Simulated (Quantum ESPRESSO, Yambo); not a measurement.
# Te2Mo (2H monolayer): Bethe-Salpeter spectra with Yambo, part 2 of 5

Aim: the absorption spectrum of Te2Mo (2H monolayer) with electron-hole interaction, and what each part of the kernel does.

Quantum ESPRESSO 7.5 and Yambo 5.3.0; PBE and many-body steps on it, plane waves. Known limits of the many-body steps: not at the basis limit; no spin-orbit coupling; bindings not settled in the k mesh.

So far. Step 4 (Screening and self-energy, 6×6×1 mesh, 118 bands …): The gap on the mesh goes from 1.07 eV to 1.75 eV, a correction of +0.68 eV. Step 5 (Empty states on the mesh, 6×6×1 mesh, 53 bands): On this mesh the gap is 1.071 eV.

## 7. Excitons

Optical absorption needs the electron-hole interaction, solved here in a basis of vertical transitions on the mesh.

This step: Bethe-Salpeter equation on PBE with a scissors shift, plane waves, norm-conserving pseudopotentials.

bse2.in reads:

```
optics
bss
bse
em1s
dipoles
rim_cut
rim_w
RandQpts= 3000000
RandGvec= 100 RL
CUTGeo= "slab z"
RandGvecW= 9 RL
Chimod= "HARTREE"
BSKmod= "SEX"
BSEmod= "resonant"
BSSmod= "d"
BSENGexx= 20 Ry
BSENGBlk= 4 Ry
% BSEQptR
 1 | 1 |
%
% BSEBands
 29 | 35 |
%
% BEnRange
 0 | 4 | eV
%
% BDmRange
 0.05 | 0.05 | eV
%
BEnSteps= 81
% BLongDir
 1 | 0 | 0 |
%
% BndsRnXs
 23 | 53 |
%
NGsBlkXs= 4 Ry
% LongDrXs
 1 | 1 | 0 |
%
% KfnQP_E
 0.676 | 1.0 | 1.0 |
%
WRbsWF
FFTGvecs= 40 Ry
```

Launch:

```
> OMP_NUM_THREADS=2 mpirun -n 2 yambo -F bse2.in -J bse2 -C bse2 > bse2.log
```

Output:

```text
 Yambo, version 5.3.0

 [02] CORE Variables Setup
 =========================

  [... cell, symmetries and grids as in the set-up ...]

  [02.05] Energies & Occupations
  ==============================

  [X] === General ===
  [X] Electronic Temperature                        :  0.000000  0.000000 [eV K]
  [X] Bosonic    Temperature                        :  0.000000  0.000000 [eV K]
  [X] Finite Temperature mode                       : no
  [X] El. density                                   :  0.33229E+24 [cm-3]
  [X] Fermi Level                                   :  2.611924 [eV]

  [X] === Gaps and Widths ===
  [X] Conduction Band Min                           :  1.070852 [eV]
  [X] Valence Band Max                              :  0.000000 [eV]
  [X] Filled Bands                                  :  31
  [X] Empty Bands                                   :   32   53
  [X] Direct Gap                                    :  1.070852 [eV]
  [X] Direct Gap localized at k                     :   7
  [X] Indirect Gap                                  :  1.070852 [eV]
  [X] Indirect Gap between kpts                     :   7   7
  [X] Last valence band width                       :  0.683936 [eV]
  [X] 1st conduction band width                     :  1.948565 [eV]

 [03] Transferred momenta grid and indexing
 ==========================================

 [BZ sampling] Q-grid is User defined and/or read from the database

 IBZ Q-points                                      :   7
 BZ  Q-points                                      :   36

 K/Q-points units:
 rlu = crystal or reduced units; cc = cartesian coordinates; iku = interal k-units

 Q [1]          [rlu]:  0.000000  0.000000  0.000000
 Q [2]          [rlu]: -0.85027E-17  0.16667       0.0000
 Q [3]          [rlu]: -0.17005E-16  0.33333       0.0000
 Q [4]          [rlu]:  0.25508E-16 -0.50000       0.0000
 Q [5]          [rlu]:  0.166667  0.166667  0.000000
 Q [6]          [rlu]:  0.166667  0.333333  0.000000
 Q [7]          [rlu]:  0.333333  0.333333  0.000000

  [03.01] X + BSE indexes
  =======================

   [03.01.01] Sigma indexes
   ========================

 [04] Coloumb potential Random Integration (RIM)
 ===============================================

 Performing RIM of v_slab

  [04.01] RIM initialization
  ==========================

  * Diagonal components only detected *

  8 x (sBL volume)        :  0.043778 [a.u.]
  sBZ random points       :  3000000
  Points outside the sBZ  :  24001124
  RL volume               :  0.197002 [a.u.]
  Integrated volume       :  0.196993 [a.u.]

  [04.02] RIM integrals
  =====================

  Gamma point sphere radius             :  0.042204 [a.u.]
  Points outside the sphere             :  2398760
  [Int_sBZ(q=0) 1/q^2]*(Vol_sBZ)^(-1/3) =:  7.597399
                                 should be <:  7.795600

  Summary of Coulomb integrals for non-metallic bands |Q|[au] RIM/Bare

  Q [1] 0.100000E-4 0.974575 * Q [2] 0.179743 1.054596
  Q [5] 0.311325 1.038727 * Q [3] 0.359487 1.031573
  Q [6] 0.475556 1.019763 * Q [4] 0.539230 1.015358
  Q [7] 0.622649 1.011774
  Non-periodic chartesian directions : none
  Optical renormalization            :  32.12534 [au]
  Polarizability dimension           : length

 [05] Coloumb potential CutOffslab
 =================================

 Cut directionsZ
 Slab Cutoff:Z
 Symmetry test passed : yes

 [06] External/Internal QP corrections
 =====================================

 [QP_apply] Action to be applied: USER defined scissor

  [06.01]  QP corrections report
  ==============================

  [K+QP] === General ===
  [K+QP] Electronic Temperature                     :  0.000000  0.000000 [eV K]
  [K+QP] Bosonic    Temperature                     :  0.000000  0.000000 [eV K]
  [K+QP] Finite Temperature mode                    : no
  [K+QP] El. density                                :  0.33229E+24 [cm-3]
  [K+QP] Fermi Level                                :  0.000000 [eV]

  [K+QP] === Gaps and Widths ===
[...]
[WARNING] [r,Vnl^pseudo] included in position and velocity dipoles.

  [WARNING] In case H contains other non local terms, these are neglected

 [08] Static Dielectric Matrix
 =============================

 [WR./bse2//ndb.em1s]------------------------------------------------------------
  Brillouin Zone Q/K grids (IBZ/BZ)                :    7   36    7   36
  RL vectors                                       :   5369 [WF]
  Coulomb cutoff potential                         : slab z
  Electronic Temperature                           :  0.000000 [K]
  Bosonic    Temperature                           :  0.000000 [K]
  Static diel. fun.  energies                      : Perdew, Burke & Ernzerhof(X)+Perdew, Burke & Ernzerhof(C)
  wavefunctions                                    : Perdew, Burke & Ernzerhof(X)+Perdew, Burke & Ernzerhof(C)
  Global Gauge                                     : length
  X matrix size                                    :  177
  X band range                                     :   23   53
  X e/h energy range                               : -1.000000 -1.000000 [eV]
  X Time ordering                                  : T
  X Hxc Kernel                                     : HARTREE
  X Drude frequency                                :  0.000000  0.000000
  X poles                                          :  100.0000 [o/o]
  RL vectors in the sum                            :   5369
  [r,Vnl] included                                 : yes
  Field direction                                  :  0.707107E-5  0.707107E-5   0.00000
  BZ energy Double Grid                            : no
  BZ energy DbGd points                            : 0
  BZ Q point size factor                           : -1.000000
  X Optical Averaged directions                    : none

 [09] Bethe Salpeter Equation driver
 ===================================

 [WARNING] Coulomb cutoff at q=0. Default/Suggested Lkind= bar

  [09.01] Bethe Salpeter Equation @q1
  ===================================

   [09.01.01] Transition pre-analysis @q1
   ======================================

   [09.01.02] Transition Groups build-up @q1
   =========================================

   [BSK] Transition groups (total):  14
   [BSK] Size (resonant):   432
   [BSK]         (total):   432
   [BSK] N. of matrices :  1

   [09.01.03] Loading Dipoles @q1
   ==============================

   [09.01.04] Independent Particles properties @q1
   ===============================================

   Optical renormalization       :  32.12534 [a.u.]
   Polarizability dimension      : length

   ==========================================================

   [BSE] Exchange components :  1919
   [BSE] Correlation components :   177   577

    [09.01.05.01] RIM-W interpolation
    =================================

    [WARNING] RIM-W works only for 2D semiconductors with slab cutoff
    Found compatible q grid: 2D
    q_min[ 1 ]:  0.16667      0.10034E-10   0.0000     [rlu]
     0.166667  0.083333  0.000000 [iku]
    q_min[ 2 ]:  0.85027E-17  0.16667       0.0000     [rlu]
    -0.54059E-11  0.16667       0.0000     [iku]
    G-vectors :   9
    G-vectors loaded:   63
    Number of interpolated frequencies:  1

    Evaluating coefficients q = 0

    [09.01.05.02] RIM-W integrals
    =============================

    8 x (sBL volume)        :  0.043778 [a.u.]
    sBZ random points       :  3000000
    Points outside the sBZ  :  24001124
    RL volume               :  0.197002 [a.u.]
    Integrated volume       :  0.196993 [a.u.]

    [09.01.05.03] RIM integrals
    ===========================

    Comparison between head Wc = W - v averages: < Wc > [au] RIM-W/RIM

     < -Wc [Q = 1] > 0.429477E-1 0.858084E-4 * < -Wc [Q = 2] > 0.005459 0.005275
     < -Wc [Q = 3] > 0.965004E-3 0.946509E-3 * < -Wc [Q = 4] > 0.319000E-3 0.315722E-3
     < -Wc [Q = 5] > 0.001406 0.001373 * < -Wc [Q = 6] > 0.456108E-3 0.451171E-3
     < -Wc [Q = 7] > 0.210756E-3 0.209326E-3

    Comparison between head Wc = W - v averages: < Wc > [au] RIM-W/RIM

     < -Wc [G = 1,G`=0] > 0.429477E-1 0.858084E-4 * < -Wc [G = 2,G`=0] >-0.002488 0.000000
     < -Wc [G = 3,G`=0] >-0.002488 0.000000 * < -Wc [G = 4,G`=0] >-0.348500E-4  0.00000
     < -Wc [G = 5,G`=0] >-0.348500E-4  0.00000 * < -Wc [G = 6,G`=0] > 0.183802E-3  0.00000
     < -Wc [G = 7,G`=0] > 0.183802E-3  0.00000 * < -Wc [G = 8,G`=0] >-0.227387E-4  0.00000
     < -Wc [G = 9,G`=0] >-0.227387E-4  0.00000

    [09.01.05.04] Screened interaction header I/O
    =============================================

    [09.01.05.05] Main kernel loop
    ==============================

    [09.01.05.06] Wave-Function Phases
    ==================================

    [BSE] WF phases found       :  72.44898 [o/o]

   [09.01.06] BSE solver(s) @q1
   ============================

   [09.01.07] Diago Solver @q1
   ===========================

 [12] Game Over & Game summary
```

Numbers from this step:

```yaml
transitions_in_the_window: 432
direct_gap_of_the_transition_levels: 1.747 eV
lowest_state: 1.198 eV
first_strong_exciton_over_a_fiftieth_of_the_strongest_listed: 1.198 eV
binding_of_the_lowest_state_below_the_direct_gap: 0.5485 eV
```

The lowest state lies at 1.198 eV, 0.548 eV under the direct gap.

Lines within 3 meV are set at the lowest of them, and the highest group, which the list may cut short, is left out. Exciton lines, with heights relative to the strongest:

| position (eV) | lines merged | strength, relative |
| --- | --- | --- |
| 1.198 | 2 | 100 |
| 1.784 | 1 | 0.1 |
| 1.788 | 2 | 88 |
| 1.812 | 2 | 26 |
| 1.825 | 3 | 3.4 |
| 1.838 | 1 | 0.0 |
| 1.846 | 2 | 5.2 |
| 1.861 | 2 | 19 |
| 1.868 | 1 | 0.1 |
| 1.891 | 1 | 0.2 |
| 1.962 | 2 | 0.0 |
| 1.969 | 2 | 2.1 |

Sheet polarisability (bohr); field along x; broadening 0.05 eV; transition window only. Limits: finite bands, cutoff and mesh; no spin-orbit coupling; exciton not shown settled in the k mesh. Table of Im polarisability of the sheet by photon energy; read off at these points:

| photon energy (eV) | BSE | no electron-hole interaction |
| --- | --- | --- |
| 0.00 | 0.196 | 0.116 |
| 0.10 | 0.219 | 0.126 |
| 0.20 | 0.248 | 0.137 |
| 0.30 | 0.283 | 0.150 |
| 0.45 | 0.357 | 0.173 |
| 0.55 | 0.429 | 0.192 |
| 0.65 | 0.533 | 0.215 |
| 0.75 | 0.698 | 0.243 |
| 0.85 | 0.992 | 0.279 |
| 0.95 | 1.64 | 0.326 |
| 1.10 | 6.90 | 0.428 |
| 1.20 | 31.8 | 0.536 |
| 1.30 | 7.03 | 0.709 |
| 1.40 | 3.08 | 1.02 |
| 1.50 | 2.79 | 1.72 |
| 1.60 | 4.10 | 3.96 |
| 1.75 | 24.6 | 34.1 |
| 1.80 | 41.0 | 16.5 |
| 1.85 | 29.0 | 7.24 |
| 1.95 | 25.4 | 3.06 |
| 2.05 | 17.0 | 2.59 |
| 2.15 | 19.6 | 3.43 |
| 2.25 | 26.5 | 7.09 |
| 2.40 | 12.1 | 53.9 |
| 2.50 | 33.4 | 23.3 |
| 2.55 | 37.9 | 30.8 |
| 2.60 | 30.7 | 17.9 |
| 2.70 | 25.9 | 15.6 |
| 2.80 | 50.8 | 23.9 |
| 2.85 | 61.2 | 13.5 |
| 2.90 | 30.8 | 8.33 |
| 3.05 | 31.7 | 21.3 |
| 3.15 | 10.9 | 29.1 |
| 3.25 | 18.3 | 15.1 |
| 3.35 | 24.0 | 27.0 |
| 3.45 | 11.0 | 55.9 |
| 3.55 | 20.4 | 19.5 |
| 3.70 | 8.91 | 19.9 |
| 3.80 | 15.7 | 13.6 |
| 3.85 | 32.1 | 17.7 |
| 3.90 | 30.9 | 18.7 |
| 4.00 | 11.3 | 12.7 |

## 8. Triplet (no exchange term)

bse3.in, as its differences from bse2.in of step 7:

```diff
@@ -15,3 +15,3 @@
 BSSmod= "d"
-BSENGexx= 20 Ry
+BSENGexx= 1 RL
 BSENGBlk= 4 Ry
```

Launch:

```
> OMP_NUM_THREADS=2 mpirun -n 2 yambo -F bse3.in -J bse3,bse2_W -C bse3 > bse3.log
```

Output:

```text
 Yambo, version 5.3.0

 [02] CORE Variables Setup
 =========================

  [... cell, symmetries and grids as in the set-up ...]

  [02.05] Energies & Occupations
  ==============================

  [X] === General ===
  [X] Electronic Temperature                        :  0.000000  0.000000 [eV K]
  [X] Bosonic    Temperature                        :  0.000000  0.000000 [eV K]
  [X] Finite Temperature mode                       : no
  [X] El. density                                   :  0.33229E+24 [cm-3]
  [X] Fermi Level                                   :  2.611924 [eV]

  [X] === Gaps and Widths ===
  [X] Conduction Band Min                           :  1.070852 [eV]
  [X] Valence Band Max                              :  0.000000 [eV]
  [X] Filled Bands                                  :  31
  [X] Empty Bands                                   :   32   53
  [X] Direct Gap                                    :  1.070852 [eV]
  [X] Direct Gap localized at k                     :   7
  [X] Indirect Gap                                  :  1.070852 [eV]
  [X] Indirect Gap between kpts                     :   7   7
  [X] Last valence band width                       :  0.683936 [eV]
  [X] 1st conduction band width                     :  1.948565 [eV]

 [03] Transferred momenta grid and indexing
 ==========================================

 IBZ Q-points                                      :   7
 BZ  Q-points                                      :   36

 K/Q-points units:
 rlu = crystal or reduced units; cc = cartesian coordinates; iku = interal k-units

 Q [1]          [rlu]:  0.000000  0.000000  0.000000
 Q [2]          [rlu]: -0.85027E-17  0.16667       0.0000
 Q [3]          [rlu]: -0.17005E-16  0.33333       0.0000
[...]

 [12] Game Over & Game summary
[key lines of the parts left out:]
```

The lowest triplet lies at 1.158 eV; without spin-orbit coupling triplets are dark, so no spectrum is read.

## 9. Empty states on the mesh, 9×9×1 mesh, 53 bands

This step: Quantum ESPRESSO 7.5; DFT, PBE, plane waves, norm-conserving pseudopotentials.

pw.in reads:

```
&control
  calculation = 'nscf'
  prefix = 'x'
  outdir = 'o'
  pseudo_dir = 'pseudo'
/
&system
  ibrav = 0
  nat = 3
  ntyp = 2
  ecutwfc = 88.0
  nbnd = 53
  force_symmorphic = .true.
/
&electrons
  conv_thr = 1e-9
  electron_maxstep = 80
  diago_full_acc = .true.
  diago_thr_init = 5e-6
/
ATOMIC_SPECIES
  Mo 95.95 Mo.upf
  Te 127.6 Te.upf
CELL_PARAMETERS angstrom
  3.5599692558 0.0000000001 0.0000000000
  -1.7799846279 3.0830238122 0.0000000000
  0.0000000000 0.0000000000 17.0000000000
ATOMIC_POSITIONS crystal
  Mo 0.3333333333 0.6666666667 0.5000000000
  Te 0.6666666667 0.3333333333 0.6065206776
  Te 0.6666666667 0.3333333333 0.3934793224
K_POINTS automatic
  9 9 1 0 0 0
```

Launch:

```
> OMP_NUM_THREADS=1 mpirun -n 4 pw.x -nk 4 -in pw.in > pw.out
```

Output:

```text
[banner, memory and clock lines left out]
Program PWSCF v.7.5 starts

     Atomic positions and unit cell read from directory:
     o/x.save/

     Message from routine setup:
     using ibrav=0 with symmetry is DISCOURAGED, use correct ibrav instead

     G-vector sticks info

     bravais-lattice index     =            0
     lattice parameter (alat)  =       6.7274  a.u.
     unit-cell volume          =    1259.1244 (a.u.)^3
     number of atoms/cell      =            3
     number of atomic types    =            2
     number of electrons       =        62.00
[...]
15.0545  15.3289  15.8354  15.8753  16.1759

          k =-0.0000 0.2566 0.0000 ( 17527 PWs)   bands (ev):

  -156.5634-156.5634-106.6118-106.6118-106.6117-106.6117-106.5419-106.5418
[...]
4.7253   4.8905   6.0043   7.4910   8.0285   8.9140   9.8258  10.1146
    10.4389  11.0408  12.1009  12.8634  13.2497  13.4550  14.3033  14.7089
    14.8079  15.0594  15.7733  16.0433  16.5174

          k =-0.0000 0.3849 0.0000 ( 17540 PWs)   bands (ev):

     [... further k-points ...]

     highest occupied, lowest unoccupied level (ev):     2.6119    3.6828

     XML data file, pseudopotentials, collected wavefunctions
```

It took 17 s on 4 MPI ranks; peak memory 0.77 GiB; 66 s of CPU time.

Numbers from this step:

| Quantity | Value |
| --- | --- |
| gap | 1.071 eV |
| k of the valence top | 0.3333, 0.3333, 0 |
| k of the conduction bottom | 0.3333, 0.3333, 0 |
| least direct gap | 1.071 eV |
| k points computed | 12 |
| lowest point of the top converged band, above the valence top | 12.42 eV |

On this mesh the gap is 1.071 eV.

## 10. Conversion and set-up

This step: Yambo 5.3.0; conversion and set-up on PBE, plane waves, norm-conserving pseudopotentials.

Launch:

```
> (cd o/x.save; p2y > p2y.log; mv SAVE ../..); yambo > setup.log
```

Output:

```text
 Yambo, version 5.3.0

 [02] CORE Variables Setup
 =========================

  [02.01] Unit cells
  ==================

  Cell kind             :  HCP
  Atoms in the cell     :  Mo  Te
  number of Mo atoms    :  1
  number of Te atoms    :  2

  List of atomic masses
  Mass of Mo    :  95.95000
  Mass of Te    :  127.6000

  List of atomic coordinates    : [cc]
  Mo1       : -0.33637E-09   3.8840       16.063      order 1
  Te1       :   3.36368   1.94202  19.48469  order 2
  Te2       :   3.36368   1.94202  12.64066  order 3

[...]
K/Q-points units:
 rlu = crystal or reduced units; cc = cartesian coordinates; iku = interal k-units

 Q [ 1]         [rlu]:  0.000000  0.000000  0.000000
 Q [ 2]         [rlu]: -0.56684E-17  0.11111       0.0000
 Q [ 3]         [rlu]: -0.11337E-16  0.22222       0.0000
[...]
Q [ 8]         [rlu]:  0.111111  0.333333  0.000000
 Q [ 9]         [rlu]:  0.111111  0.444444  0.000000
 Q [10]         [rlu]:  0.222222  0.222222  0.000000
 Q [11]         [rlu]:  0.222222  0.333333  0.000000
 Q [12]         [rlu]:  0.333333  0.333333  0.000000

  [03.01] X indexes
  =================

   [03.01.01] Sigma indexes
   ========================

 [06] Game Over & Game summary
```

(Part 2 of 5 ends here.)

[Paths, hosts, dates, memory and timing lines, banners, echoed tables and standing remarks are left out of the program output.]

[Logs are printed without paths, hosts, clocks, repeated set-up lines and the standing remarks that a program may print on its own settings, such as how far it seeks lower states.]

[Runs of the session that timed out or met a known fault of the program may be left out.]

[Hosts, paths, dates, database ids (printed as entryN), source tags and the programs' standing remarks are cut or masked in the printed files.]
